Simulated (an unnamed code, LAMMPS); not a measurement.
## Finding the fault: amorphous poly(vinylidene fluoride) (as short chains C8F6H12) at 500 K (78 atoms)

Program: the unnamed code. The cell: 24 C, 18 F and 36 H.

input.yaml reads:

```yaml
crystal:
  lattice:
    - [9.16861, 0.0, 0.0]
    - [0.0, 9.16861, 0.0]
    - [0.0, 0.0, 9.16861]
  atoms:
    - { symbol: C, position: [0.19551, 0.61423, 0.1719] }
    - { symbol: C, position: [0.13047, 0.461, 0.19125] }
    - { symbol: C, position: [0.22174, 0.33361, 0.19519] }
    - { symbol: F, position: [0.30285, 0.32141, 0.06092] }
    - { symbol: F, position: [0.32484, 0.34055, 0.30408] }
    - { symbol: C, position: [0.16239, 0.17628, 0.18957] }
    - { symbol: C, position: [0.0657, 0.16327, 0.32306] }
    - { symbol: F, position: [0.96491, 0.27107, 0.32363] }
    - { symbol: F, position: [0.1556, 0.17391, 0.44423] }
    - { symbol: C, position: [0.99969, 0.01335, 0.33546] }
    - { symbol: C, position: [0.88488, 0.0103, 0.4546] }
    - { symbol: F, position: [0.83205, 0.87386, 0.45425] }
    - { symbol: F, position: [0.77431, 0.09867, 0.41254] }
    - { symbol: C, position: [0.93663, 0.0426, 0.60075] }
    - { symbol: H, position: [0.11593, 0.69162, 0.15286] }
    - { symbol: H, position: [0.25782, 0.64262, 0.26525] }
    - { symbol: H, position: [0.268, 0.63469, 0.0781] }
    - { symbol: H, position: [0.04949, 0.43479, 0.10799] }
    [... 54 atom lines left out ...]
    - { symbol: H, position: [0.54295, 0.03497, 0.17611] }
    - { symbol: H, position: [0.78429, 0.80792, 0.0382] }
    - { symbol: H, position: [0.71319, 0.84233, 0.22135] }
    - { symbol: H, position: [0.62516, 0.39755, 0.20955] }
    - { symbol: H, position: [0.48689, 0.53461, 0.13527] }
    - { symbol: H, position: [0.56763, 0.56882, 0.30582] }
kpoints:
  mp_grid: { grid: [1, 1, 1] }
hamiltonian:
  xc: pbe
  dispersion: d4
  hubbard: { sites: [{ species: F, l: f, u_eff: 4.0 }] }
scf:
  occupations: { method: fixed }
  max_iter: 80
output:
  forces: true
```

The run is started by

```sh
dft run input.yaml --threads 4 --pin off --max-ram 8192MiB --backend cpu --events-out ev --progress --plain --runs-dir out
```

The log of the run:

```text
Error: inconsistent input (hamiltonian.hubbard.sites[].l, hamiltonian.hubbard.sites[].shell): the file of F doesn't list 4f, and it can't be added: PBE doesn't bind the shell 4f of the free atom, whose level lies at +1.15 eV. Type an atom or ion with it (hamiltonian.pseudopotentials.projection_atoms), take another file or name another shell
```

Elapsed: 0.04 s, on 4 threads of Arm Neoverse V2, shared host; peak memory 0.047 GiB.

Q: Name the fault and the fix.

A U on a shell that isn't there: hamiltonian.hubbard = {"sites": [{"species": "F", "l": "f", "u_eff": 4.0}]}.

The fix is to take out hamiltonian.hubbard.

The program refused it before any cycle.

[Logs are printed without paths, hosts, clocks, repeated set-up lines and the standing remarks that a program may print on its own settings, such as how far it seeks lower states.]

[Hosts, paths, dates, database ids (printed as entryN), source tags and the programs' standing remarks are cut or masked in the printed files.]
